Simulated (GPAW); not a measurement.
Entries from a set of simulations; values are calculated unless marked as measured.

**C2 in line between two Pd chains: relaxation, then transmission at several levels**

The cell holds 18 atoms: 16 Pd and 2 C. Cell: a = 9.000 Å, b = 9.000 Å, c = 42.457 Å, α = 90.0°, β = 90.0°, γ = 90.0°. Regions: left lead, 8 atoms (8 Pd); channel, 2 atoms (2 C); right lead, 8 atoms (8 Pd). Vacuum lies along a and b. The structure is stacked along c, and the current runs across the ab planes.

```yaml
method: GPAW LCAO, PAW setups; Landauer transmission from Green's functions with principal layers (ASE), zero bias (and 2 further levels or steps)
program: GPAW 26.7.0
settings_of_one_run: DZP basis, PBE, grid spacing 0.2 Å, smearing width 0.1 eV, energies (-2, 2, 0.025) eV, broadening 0.0001 eV, 1×1×2 SCF mesh, 9 k-points along the leads, period 12.5 Å, temperature 300 K, bias (0.1, 0.2, 0.5, 1, 1.5, 2) V
cost: 7 runs, 58 min in all on 1 thread of Arm Neoverse V1, shared host (the runs of this entry)
notes: The leads kept an estimated spacing and the cell its length, so the junction may be under some tension or compression. The geometry comes from the orbital basis, which tends to overbind, and kept the symmetry of the start, so a structure of lower symmetry may lie lower. The run had no spin polarisation, so a magnetic state, which chains and small molecules with open shells often have, wasn’t tested. The currents use the zero-bias T(E) throughout, which holds only while the bias is small against the distance to the nearest feature.
conductance: 2.72 G₀
transmission_at_the_fermi_level_mean_of_the_spins: 2.77
```

In the dzp basis the junction conducts 2.72 G₀ at 300 K, with T = 2.77 a spin at the Fermi level; the sz basis reaches that conductance within 10 %. Relaxation moved atoms by up to 0.042 Å and took the conductance from 2.83 to 2.72 G₀, as a ratio about as much as the step from dzp to the minimal basis.

[Logs are printed without paths, hosts, clocks, repeated set-up lines and the standing remarks that a program may print on its own settings, such as how far it seeks lower states.]

[Hosts, paths, dates, database ids (printed as entryN), source tags and the programs' standing remarks are cut or masked in the printed files.]
